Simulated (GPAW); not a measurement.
## A GW chain in GPAW: GaS (GaSe-type monolayer)

How does a plane-wave GW calculation on GaS (GaSe-type monolayer) run from the first input to the gap?

Calculated with GPAW 26.7.0; LDA and many-body steps on it, plane waves.

### 1. The starting structure

The cell holds 4 atoms: 2 Ga and 2 S. Its edges and angles: a = 3.477 Å, b = 3.477 Å, c = 15.300 Å, α = 90.0°, β = 90.0°, γ = 120.0°. Vacuum lies along c.

The start is a generated structure, not a measured one.

### 2. Relaxation

This step: GPAW 26.7.0; DFT, LDA, plane waves, PAW.

Gaps follow bond lengths, so the structure is brought to rest first.

Contents of run.py:

```python
import json
import numpy as np
from gpaw.mpi import world
from ase import Atoms
from ase.constraints import FixSymmetry
from ase.filters import FrechetCellFilter
from ase.optimize import BFGS
from gpaw import GPAW, PW, FermiDirac

atoms = Atoms(['Ga', 'Ga', 'S', 'S'],
    cell=[[3.4771060000, 0.0000000000, 0.0000000000],
      [-1.7385530000, 3.0112621277, 0.0000000000],
      [0.0000000000, 0.0000000000, 15.3000000000]],
    scaled_positions=[[0.3333333333, 0.6666666667, 0.5797385622],
      [0.3333333333, 0.6666666667, 0.4202614378],
      [0.6666666667, 0.3333333333, 0.6401499347],
      [0.6666666667, 0.3333333333, 0.3598500653]],
    pbc=(True, True, False))
atoms.set_constraint(FixSymmetry(atoms))
atoms.calc = GPAW(mode=PW(550),
    xc='LDA',
    kpts={'size': (9, 9, 1), 'gamma': True},
    occupations=FermiDirac(0.02),
    convergence={'density': 1e-5},
    txt='relax.txt')
steps = []
opt = BFGS(FrechetCellFilter(atoms, mask=[1, 1, 0, 0, 0, 1]), logfile='bfgs.log')
opt.attach(lambda: steps.append([atoms.get_potential_energy(), atoms.cell[:], atoms.positions.copy(), atoms.get_forces()]))
converged = opt.run(fmax=0.03, steps=50)
res = {'converged': bool(converged), 'steps': steps, 'cell': atoms.cell[:], 'frac': atoms.get_scaled_positions()}

if world.rank == 0:
    with open('result.json', 'w') as f:
        json.dump(res, f, default=lambda x: x.tolist())
```

The run is started by

```console
$ mpirun -n 16 gpaw python run.py
```

Numbers of over 12 decimals in the logs are rounded to 6 here.

The log of the run:

```text
Step     Time          Energy          fmax
BFGS:    0       -18.503481        2.271216
BFGS:    1       -18.794971        1.423460
BFGS:    2       -18.941052        0.594751
[...]
BFGS:    9       -19.009687        0.075202
BFGS:   10       -19.009900        0.029666
```

It took 31 s on 16 MPI ranks of AMD EPYC 7R43, shared host; peak memory 3.2 GiB; 7.7 min of CPU time.

Step by step:

| step | energy less that of the first step (eV) | largest force (eV/Å) |
| --- | --- | --- |
| 1 | 0.0000 | 2.2712 |
| 2 | -0.2915 | 1.4235 |
| 3 | -0.4376 | 0.5948 |
| 4 | -0.4560 | 0.5905 |
| 5 | -0.5016 | 0.2178 |
| 6 | -0.5041 | 0.0632 |
| 7 | -0.5046 | 0.0475 |
| 8 | -0.5049 | 0.0552 |
| 9 | -0.5057 | 0.0849 |
| 10 | -0.5062 | 0.0752 |
| 11 | -0.5064 | 0.0297 |

The atoms that moved most (Å):

| atom | dx | dy | dz | length |
| --- | --- | --- | --- | --- |
| S3 | 0.000 | 0.000 | 0.160 | 0.160 |
| S4 | 0.000 | 0.000 | -0.160 | 0.160 |
| Ga1 | 0.000 | 0.000 | -0.010 | 0.010 |
| Ga2 | 0.000 | 0.000 | 0.010 | 0.010 |

The relaxed structure:

```cif
data_structure
_symmetry_space_group_name_H-M 'P 1'
_symmetry_Int_Tables_number 1
_cell_length_a 3.5497
_cell_length_b 3.5497
_cell_length_c 15.3000
_cell_angle_alpha 90.000
_cell_angle_beta 90.000
_cell_angle_gamma 120.000
_cell_volume 166.96
loop_
_atom_site_label
_atom_site_type_symbol
_atom_site_fract_x
_atom_site_fract_y
_atom_site_fract_z
_atom_site_occupancy
Ga1 Ga 0.33333 0.66667 0.57908 1
Ga2 Ga 0.33333 0.66667 0.42092 1
S3 S 0.66667 0.33333 0.65060 1
S4 S 0.66667 0.33333 0.34940 1
```

### 3. Ground state

The ground-state density comes first.

Contents of run.py:

```python
import json
import numpy as np
from gpaw.mpi import world
from ase import Atoms
from gpaw import GPAW, PW, FermiDirac

atoms = Atoms(['Ga', 'Ga', 'S', 'S'],
    cell=[[3.5496892870, 0.0000000000, 0.0000000000],
      [-1.7748446435, 3.0741210981, 0.0000000000],
      [0.0000000000, 0.0000000000, 15.3000000000]],
    scaled_positions=[[0.3333333333, 0.6666666667, 0.5790826874],
      [0.3333333333, 0.6666666667, 0.4209173126],
      [0.6666666667, 0.3333333333, 0.6505963930],
      [0.6666666667, 0.3333333333, 0.3494036070]],
    pbc=(True, True, False))
calc = GPAW(mode=PW(450),
    xc='LDA',
    kpts={'size': (12, 12, 1), 'gamma': True},
    occupations=FermiDirac(0.001),
    nbands=-8,
    convergence={'density': 1e-6, 'bands': -3},
    maxiter=100,
    txt='gs.txt')
atoms.calc = calc
res = {'energy': atoms.get_potential_energy()}
kpts = calc.get_ibz_k_points()
res['kpts'] = kpts
res['eigenvalues'] = [calc.get_eigenvalues(kpt=k) for k in range(len(kpts))]
res['n_electrons'] = calc.get_number_of_electrons()
calc.write('gs.gpw')

if world.rank == 0:
    with open('result.json', 'w') as f:
        json.dump(res, f, default=lambda x: x.tolist())
```

The run is started by

```console
$ mpirun -n 16 gpaw python run.py
```

The log of the run:

```text
__  _  _
 | _ |_)|_||  |
 |__||  | ||/\| - 26.7.0

Input parameters:
  mode=PW(ecut=450.000000),
  convergence={'density': 1e-06, 'bands': -3},
  kpts=MonkhorstPack(size=(12, 12, 1), gamma=True),
  maxiter=100,
  nbands=-8,
  occupations=Occupations(name='fermi-dirac', width=0.001, fixmagmom=False),
  xc=XC(name='LDA')
  [... matrices ...]
Diagonalizing LCAO Hamiltonian
Converting LCAO to pw mode

           S
        Ga

        Ga

           S

Atoms  # Å, Bohr magnetons
|   | symbol |         x |        y |        z |    initial magnetic moments |
| 0 |     Ga | -0.000000 | 2.049414 | 8.859965 | ( 0.0000,  0.0000,  0.0000) |
| 1 |     Ga | -0.000000 | 2.049414 | 6.440035 | ( 0.0000,  0.0000,  0.0000) |
| 2 |      S |  1.774845 | 1.024707 | 9.954125 | ( 0.0000,  0.0000,  0.0000) |
| 3 |      S |  1.774845 | 1.024707 | 5.345875 | ( 0.0000,  0.0000,  0.0000) |

Unit cell  # Å
| periodic |         x |        y |         z |   lengths |     angles |
|      yes |  3.549689 | 0.000000 |  0.000000 |  3.549689 |  90.000000 |
|      yes | -1.774845 | 3.074121 |  0.000000 |  3.549689 |  90.000000 |
|       no |  0.000000 | 0.000000 | 15.300000 | 15.300000 | 120.000000 |

Number of symmetries: 12
Symmetry operations  # r_c * U_cc + t_c -> r_c
|    | kind |            matrix            |
|  0 |  σ   |  1, 1, 0,  0,-1, 0,  0, 0, 1 |
|  1 |  C2  |  1, 1, 0,  0,-1, 0,  0, 0,-1 |
|  2 |  E   |  1, 0, 0,  0, 1, 0,  0, 0, 1 |
|  3 |  σ   |  1, 0, 0,  0, 1, 0,  0, 0,-1 |
|  4 |  C3  |  0, 1, 0, -1,-1, 0,  0, 0, 1 |
|  5 |  S3  |  0, 1, 0, -1,-1, 0,  0, 0,-1 |
|  6 |  σ   |  0,-1, 0, -1, 0, 0,  0, 0, 1 |
|  7 |  C2  |  0,-1, 0, -1, 0, 0,  0, 0,-1 |
|  8 |  σ   | -1, 0, 0,  1, 1, 0,  0, 0, 1 |
|  9 |  C2  | -1, 0, 0,  1, 1, 0,  0, 0,-1 |
| 10 |  C3  | -1,-1, 0,  1, 0, 0,  0, 0, 1 |
| 11 |  S3  | -1,-1, 0,  1, 0, 0,  0, 0,-1 |

BZ-sampling:
  Number of BZ points: 144
  Number of IBZ points: 19

  Monkhorst-Pack size: [12, 12, 1]
  Monkhorst-Pack shift: [0.041667, 0.041667, 0.0]

K-points  # in reciprocal-cell coordinates
|     |                                coordinates |     weight |
|   0 | ( -0.00000000,  -0.00000000,   0.00000000) | 0.00694444 |
|   1 | (  0.08333333,  -0.00000000,   0.00000000) | 0.04166667 |
|   2 | (  0.16666667,  -0.08333333,   0.00000000) | 0.04166667 |
|   3 | (  0.16666667,  -0.00000000,   0.00000000) | 0.04166667 |
|   4 | (  0.25000000,  -0.08333333,   0.00000000) | 0.08333333 |
|   5 | (  0.25000000,  -0.00000000,   0.00000000) | 0.04166667 |
|   6 | (  0.33333333,  -0.16666667,   0.00000000) | 0.04166667 |
|   7 | (  0.33333333,  -0.08333333,   0.00000000) | 0.08333333 |
|   8 | (  0.33333333,  -0.00000000,   0.00000000) | 0.04166667 |
|   9 | (  0.33333333,   0.33333333,   0.00000000) | 0.01388889 |
| ... |                                            |            |
|  18 | (  0.50000000,   0.50000000,   0.00000000) | 0.02083333 |

Plane wave coefficients: 3654
Cutoff: 450.000000 eV

Spin-components: 1 (collinear spins)
Bands:           17
Projectors:      20
Spin-degeneracy: 2
Datatype:        complex128

  Storage: CPU
  Wave functions: 18_692_656 bytes (1_168_291 per core)
  Projectors: 25_290_064 bytes (1_580_629 per core)
  [... matrices ...]
Parallelization:
  kpt:    4
  domain: 4
  band:   1

Density:
  Valence electrons: 18.0
  Components: 1
  Grid points: [18 18 75]
  Charge: 0.0  # |e|

Potential:
  Grid points: [18 18 75]

species:
  Ga:
    name:    Gallium
    Z:       31.0
    valence: 3
    core:    28
    charge:  0.0  # [|e|]
    compensation charges:
      type: gauss
      rc: 0.37  # [Å]
      lmax: 2
    cutoffs:
      filter: 2.06  # [Å]
      core: 4.17  # [Å]
    projectors
    | kind |    occ | energy [eV] | rcut [Å] |
    |   4s |  2.000 |      -9.167 |    1.164 |
    |   4p |  1.000 |      -2.734 |    1.164 |
    |    s |        |      18.045 |    1.164 |
    |    p |        |      24.478 |    1.164 |
    |    d |        |       0.000 |    1.164 |

    Using partial waves for Ga as LCAO basis

  S:
    name:    Sulfur
    Z:       16.0
    valence: 6
    core:    10
    charge:  0.0  # [|e|]
    compensation charges:
      type: gauss
      rc: 0.24  # [Å]
      lmax: 2
    cutoffs:
      filter: 1.77  # [Å]
      core: 1.66  # [Å]
    projectors
    | kind |    occ | energy [eV] | rcut [Å] |
    |   3s |  2.000 |     -17.278 |    0.974 |
    |   3p |  4.000 |      -7.106 |    0.979 |
    |    s |        |       9.933 |    0.974 |
    |    p |        |      20.105 |    0.979 |
    |    d |        |       0.000 |    0.900 |

    Using partial waves for S as LCAO basis

Reference energy: -127265.280093  # eV

eigensolver:
  PPCG
  Converge bands: -3
  niter=2

density mixing:
  MSR1-Mixer
  Pratt-step length: 0.05
  Maximum mixing coefficient: 0.75
  Old densities: 10
  SVD Regularization: 0.005
  Good broyden scale: 1.0
  Trust region scale: 1.0
  Backstep threshold: 4.0
  History deletion threshold: 6.0
  Fourier metric: weight=20.0, sigma=0.015

occupation numbers:
  Fermi-Dirac:
    width: 0.0010  # eV

poisson solver:
  ecut: 3600.000000  # eV

xc functional:
  name: None

Initialization done in: 2.618 s

convergence criteria:
- Maximum integral of absolute [dens]ity change: 1e-06 electrons / valence electron
- Maximum [total energy] change in last 3 cyles: 0.0005 eV / valence electron
- Maximum integral of absolute [eigenst]ate change: 4e-08 eV^2 / valence electron
maximum number of iterations: 100

SCF iterations
|iter     |     time |      energy | eigst |  dens |
|iter:   1|  |  -19.371843 | +0.71 |       |
|iter:   2|  |  -19.319849 | -0.72 | -0.93 |
|iter:   3|  |  -19.079689 | -1.00 | -0.97 |
|iter:   4|  |  -19.012404 | -1.50 | -1.35 |
|iter:   5|  |  -19.002196 | -2.37 | -1.71 |
|iter:   6|  |  -18.999551 | -3.22 | -2.05 |
|iter:   7|  |  -18.999539c| -4.43 | -2.82 |
|iter:   8|  |  -18.999541c| -5.56 | -3.50 |
|iter:   9|  |  -18.999541c| -6.31 | -4.04 |
|iter:  10|  |  -18.999541c| -7.10 | -4.75 |
|iter:  11|  |  -18.999541c| -7.54c| -5.28 |
|iter:  12|  |  -18.999541c| -7.96c| -6.03c|

Converged in 12 steps
SCF loop duration: 4.241 s (0.353 s/step)
Energy contributions relative to reference atoms: (reference = -127265.280093)
  [... matrices ...]
Energy contributions:
  Kinetic:          44.514992
  Coulomb:         -40.127532
  Zero:              0.132304
  External:          0.000000
  Xc:              -23.519306
  Entropy:          -0.000000
  Spinorbit:         0.000000
  ----------------------------
  Free energy:     -18.999541
  Extrapolated:    -18.999541

dipole moment: (-0.702542, 0.405553, -0.000224)  # |e|*Ang

Fermi level: -0.175
Eigenvalues  # (at kpt = [-0.000, -0.000, 0.000])
| band index |      eig [eV] | occ [0-2] |
|          0 |       -14.836 |     2.000 |
|          1 |       -14.626 |     2.000 |
|          2 |        -7.485 |     2.000 |
|          3 |        -4.733 |     2.000 |
|          4 |        -2.094 |     2.000 |
|          5 |        -2.094 |     2.000 |
|          6 |        -1.994 |     2.000 |
|          7 |        -1.994 |     2.000 |
|          8 |        -1.482 |     2.000 |
|          9 |         1.358 |     0.000 |
|         10 |         2.369 |     0.000 |
|         11 |         4.092 |     0.000 |
|         12 |         4.092 |     0.000 |
|         13 |         4.571 |     0.000 |
|         14 |         4.839 |     0.000 |
|         15 |         5.306 |     0.000 |
|         16 |         5.306 |     0.000 |

Gap: 2.485 eV
Transition (v -> c):
  (s=0, k=3, n=8, [0.17, -0.00, 0.00]) -> (s=0, k=18, n=9, [0.50, 0.50, 0.00])
Direct/indirect transitions are different
Direct gap: 2.840 eV
Transition at: (s=0, k=0, n=8, [-0.00, -0.00, 0.00])
vacuum-level: 5.134  # V
# Writing to gs.gpw (mode='')
  [... matrices ...]
```

It took 11 s on 16 MPI ranks; peak memory 2.4 GiB; 2.6 min of CPU time.

This step gave:

| Quantity | Value |
| --- | --- |
| total energy | -19.00 eV |
| gap | 2.485 eV |
| k of the valence top | 0.1667, 0, 0 |
| k of the conduction bottom | 0.5, 0.5, 0 |
| least direct gap | 2.840 eV |

The gap is indirect, with the least direct gap 0.36 eV higher.

### 4. Bands along the symmetry lines

Levels along a band path, at the cheap level, show where the edges lie and whether the meshes to come will hold them.

Contents of run.py:

```python
import json
import numpy as np
from gpaw.mpi import world
from gpaw import GPAW

path = [[0.000000, 0.000000, 0.000000],
    [0.062500, 0.000000, 0.000000],
    [0.125000, 0.000000, 0.000000],
    [0.187500, 0.000000, 0.000000],
    [0.250000, 0.000000, 0.000000],
    [0.312500, 0.000000, 0.000000],
    [0.375000, 0.000000, 0.000000],
    [0.437500, 0.000000, 0.000000],
    [0.500000, 0.000000, 0.000000],
    [0.479167, 0.041667, 0.000000],
    [0.458333, 0.083333, 0.000000],
    [0.437500, 0.125000, 0.000000],
    [0.416667, 0.166667, 0.000000],
    [0.395833, 0.208333, 0.000000],
    [0.375000, 0.250000, 0.000000],
    [0.354167, 0.291667, 0.000000],
    [0.333333, 0.333333, 0.000000],
    [0.291667, 0.291667, 0.000000],
    [0.250000, 0.250000, 0.000000],
    [0.208333, 0.208333, 0.000000],
    [0.166667, 0.166667, 0.000000],
    [0.125000, 0.125000, 0.000000],
    [0.083333, 0.083333, 0.000000],
    [0.041667, 0.041667, 0.000000],
    [0.000000, 0.000000, 0.000000]]
calc = GPAW('gs.gpw').fixed_density(kpts=path,
    symmetry='off',
    nbands=19,
    convergence={'bands': 15},
    txt='bands.txt')
res = {}
kpts = calc.get_ibz_k_points()
res['kpts'] = kpts
res['eigenvalues'] = [calc.get_eigenvalues(kpt=k) for k in range(len(kpts))]
res['n_electrons'] = calc.get_number_of_electrons()

if world.rank == 0:
    with open('result.json', 'w') as f:
        json.dump(res, f, default=lambda x: x.tolist())
```

The run is started by

```console
$ mpirun -n 16 gpaw python run.py
```

The log of the run:

```text
Diagonalizing LCAO Hamiltonian
Converting LCAO to pw mode
convergence criteria:
- Maximum integral of absolute [eigenst]ate change: 4e-08 eV^2 / valence electron
maximum number of iterations: 100

SCF iterations
|iter     |     time |      energy | eigst |  dens |
|iter:   1|  |             | +0.83 |       |
|iter:   2|  |             | -0.45 |       |
|iter:   3|  |             | -0.97 |       |
[...]
|iter:  10|  |             | -6.60 |       |
|iter:  11|  |             | -7.21 |       |
|iter:  12|  |             | -7.75c|       |
SCF steps: 12
  __  _  _
 | _ |_)|_||  |
 |__||  | ||/\| - 26.7.0

Input parameters:
  mode=PW(ecut=450.000000),
  convergence={'bands': 15},
  gpts=array([18, 18, 75]),
  kpts=KPoints(kpts=array([[0.      , 0.      , 0.      ],
         [0.0625  , 0.      , 0.      ],
         [0.125   , 0.      , 0.      ],
         [0.1875  , 0.      , 0.      ],
[...]
[0.479167, 0.041667, 0.      ],
         [0.458333, 0.083333, 0.      ],
[...]
[0.416667, 0.166667, 0.      ],
[...]
[0.25    , 0.25    , 0.      ],
[...]
[0.125   , 0.125   , 0.      ],
         [0.083333, 0.083333, 0.      ],
         [0.041667, 0.041667, 0.      ],
         [0.      , 0.      , 0.      ]])),
  maxiter=100,
  nbands=19,
  occupations=Occupations(name='fermi-dirac', width=0.001, fixmagmom=False),
  parallel={},
  symmetry=Symmetry(point_group=False, time_reversal=False),
  xc=XC(name='LDA')
```

Run time: 9.1 s. Hardware: 16 MPI ranks; peak memory 2.8 GiB; 2.3 min of CPU time.

This step gave:

| Quantity | Value |
| --- | --- |
| gap | 2.486 eV |
| k of the valence top | 0.0833, 0.0833, 0 |
| k of the conduction bottom | 0.5, 0, 0 |
| least direct gap | 2.840 eV |

The gap is 2.486 eV, +0.001 eV from the run before at this level.

The electronic bands at the labelled points (eV, zero at the top of the highest filled band):

| point | band 6 | band 7 | band 8 | band 9 | band 10 | band 11 | band 12 | band 13 |
| --- | --- | --- | --- | --- | --- | --- | --- | --- |
| Γ | -0.74 | -0.64 | -0.64 | -0.13 | 2.71 | 3.72 | 5.45 | 5.45 |
| halfway | -2.36 | -1.52 | -1.34 | -0.08 | 3.18 | 3.66 | 5.59 | 5.62 |
| M | -2.11 | -1.89 | -1.82 | -1.25 | 2.49 | 2.80 | 4.55 | 4.80 |
| halfway | -3.01 | -2.51 | -1.65 | -1.23 | 2.95 | 3.56 | 5.10 | 5.48 |
| K | -3.88 | -2.21 | -1.54 | -1.38 | 2.64 | 3.98 | 5.01 | 5.71 |
| halfway | -2.26 | -2.23 | -1.98 | -0.13 | 3.76 | 4.16 | 5.00 | 6.10 |
| Γ | -0.74 | -0.64 | -0.64 | -0.13 | 2.71 | 3.72 | 5.45 | 5.45 |

### 5. Empty states on the mesh, 9×9×1 mesh, 281 bands

The sums over transitions need many empty states on a uniform mesh; this step solves for them.

Contents of run.py:

```python
import json
import numpy as np
from gpaw.mpi import world
from gpaw import GPAW

calc = GPAW('gs.gpw').fixed_density(kpts={'size': (9, 9, 1), 'gamma': True},
    parallel={'domain': 1, 'band': 1},
    txt='nscf.txt')
calc.diagonalize_full_hamiltonian(nbands=281)
calc.write('full.gpw', mode='all')
res = {}
kpts = calc.get_ibz_k_points()
res['kpts'] = kpts
res['eigenvalues'] = [calc.get_eigenvalues(kpt=k) for k in range(len(kpts))]
res['n_electrons'] = calc.get_number_of_electrons()

if world.rank == 0:
    with open('result.json', 'w') as f:
        json.dump(res, f, default=lambda x: x.tolist())
```

The run is started by

```console
$ mpirun -n 12 gpaw python run.py
```

The log of the run:

```text
Diagonalizing LCAO Hamiltonian
Converting LCAO to pw mode
convergence criteria:
- Maximum integral of absolute [eigenst]ate change: 4e-08 eV^2 / valence electron
maximum number of iterations: 100

SCF iterations
|iter     |     time |      energy | eigst |  dens |
|iter:   1|  |             | +0.69 |       |
|iter:   2|  |             | -0.73 |       |
|iter:   3|  |             | -1.55 |       |
[...]
|iter:  12|  |             | -6.75 |       |
|iter:  13|  |             | -7.26 |       |
|iter:  14|  |             | -7.83c|       |
SCF steps: 14
  __  _  _
 | _ |_)|_||  |
 |__||  | ||/\| - 26.7.0

Input parameters:
  mode=PW(ecut=450.000000),
  convergence={'density': 1e-06, 'bands': -3},
  gpts=array([18, 18, 75]),
  kpts=MonkhorstPack(size=(9, 9, 1), gamma=True),
  maxiter=100,
  nbands=17,
  occupations=Occupations(name='fermi-dirac', width=0.001, fixmagmom=False),
  parallel={'domain': 1, 'band': 1},
  xc=XC(name='LDA')
Matrix size: 3617x3617
# Writing to full.gpw (mode='all')
  [... matrices ...]

timing:  # [seconds]
  Total: 47.938  # ━━━━━━━━━━━━━━━━━━━━━━━━━━━━━━━━━━━━━━━━━━━━━━━━━━━━━━━━━━
```

Elapsed: 55 s, on 12 MPI ranks; peak memory 12 GiB; 10 min of CPU time.

This step gave:

- gap: 2.494 eV
- k of the valence top: 0.2222, -0.1111, 0
- k of the conduction bottom: 0.4444, 0, 0
- least direct gap: 2.840 eV
- k points computed: 12
- lowest point of the top converged band, above the valence top: 77.0313 eV

On this mesh the gap is 2.494 eV.

[end of part 1 of 2]

[Paths, hosts, dates, memory and timing lines, banners, echoed tables and standing remarks are left out of the program output.]

[Logs are printed without paths, hosts, clocks, repeated set-up lines and the standing remarks that a program may print on its own settings, such as how far it seeks lower states.]

[Runs of the session that timed out or met a known fault of the program may be left out.]

[Hosts, paths, dates, database ids (printed as entryN), source tags and the programs' standing remarks are cut or masked in the printed files.]
